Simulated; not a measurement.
Entries from a set of simulations; values are calculated unless marked as measured.

```
Simulated STM of Cu(110) with every second atom of each close-packed row removed
1.0
     3.61000    0.00000    0.00000
     0.00000    5.10531    0.00000
     0.00000    0.00000   22.10531
Cu
9
Direct
  0.00000 0.00000 0.38452
  0.00000 0.50000 0.38452
  0.50000 0.25000 0.44226
  0.50000 0.75000 0.44226
  0.00000 0.00000 0.49367
  0.00000 0.50000 0.49953
  0.50000 0.24799 0.55120
  0.50000 0.75201 0.55120
  0.00000 0.00000 0.59785
# method: plane-wave DFT, LDA, built-in PAW; Tersoff-Hamann images (and 1 further level or step)
# program: unnamed code
# settings of one run: cutoff 420 eV, 16×12×1 k-mesh, Fermi-Dirac occupations, smearing width 0.05 eV, surface Cu(110) with every second atom of each close-packed row removed, biases (-0.1, -0.5, -1, 0.1, 0.5, 1) V, heights (3, 4.5) Å
# cost: 4 runs, 7.3 min in all on 4 threads of Arm Neoverse V1, shared host (the runs of this entry)
# notes: The program’s warnings: xc potential rough in thin density. Windows of 0.1 eV or less hold few states of the mesh, so their images are sensitive to sampling. The in-plane cell was held at the value typed in, not relaxed.
# work function: 4.76 eV
# filled states, sample bias -0.1 V, setpoint the mean density at 3 Å: corrugation 0.48 Å, highest over Cu
# filled states, sample bias -0.1 V, setpoint the mean density at 4.5 Å: corrugation 0.22 Å, highest 1.4 Å off the nearest upper atom (Cu)
# filled states, sample bias -0.5 V, setpoint the mean density at 3 Å: corrugation 0.67 Å, highest over Cu
# filled states, sample bias -0.5 V, setpoint the mean density at 4.5 Å: corrugation 0.41 Å, highest over Cu
# filled states, sample bias -1 V, setpoint the mean density at 3 Å: corrugation 0.67 Å, highest over Cu
# filled states, sample bias -1 V, setpoint the mean density at 4.5 Å: corrugation 0.36 Å, highest over Cu
# empty states, sample bias +0.1 V, setpoint the mean density at 3 Å: corrugation 0.93 Å, highest over Cu
# empty states, sample bias +0.1 V, setpoint the mean density at 4.5 Å: corrugation 0.64 Å, highest 1.3 Å off the nearest upper atom (Cu)
# empty states, sample bias +0.5 V, setpoint the mean density at 3 Å: corrugation 0.59 Å, highest over Cu
# empty states, sample bias +0.5 V, setpoint the mean density at 4.5 Å: corrugation 0.39 Å, highest 1.3 Å off the nearest upper atom (Cu)
# empty states, sample bias +1 V, setpoint the mean density at 3 Å: corrugation 0.57 Å, highest over Cu
# empty states, sample bias +1 V, setpoint the mean density at 4.5 Å: corrugation 0.40 Å, highest 1.3 Å off the nearest upper atom (Cu)
```

[Logs are printed without paths, hosts, clocks, repeated set-up lines and the standing remarks that a program may print on its own settings, such as how far it seeks lower states.]

[Hosts, paths, dates, database ids (printed as entryN), source tags and the programs' standing remarks are cut or masked in the printed files.]
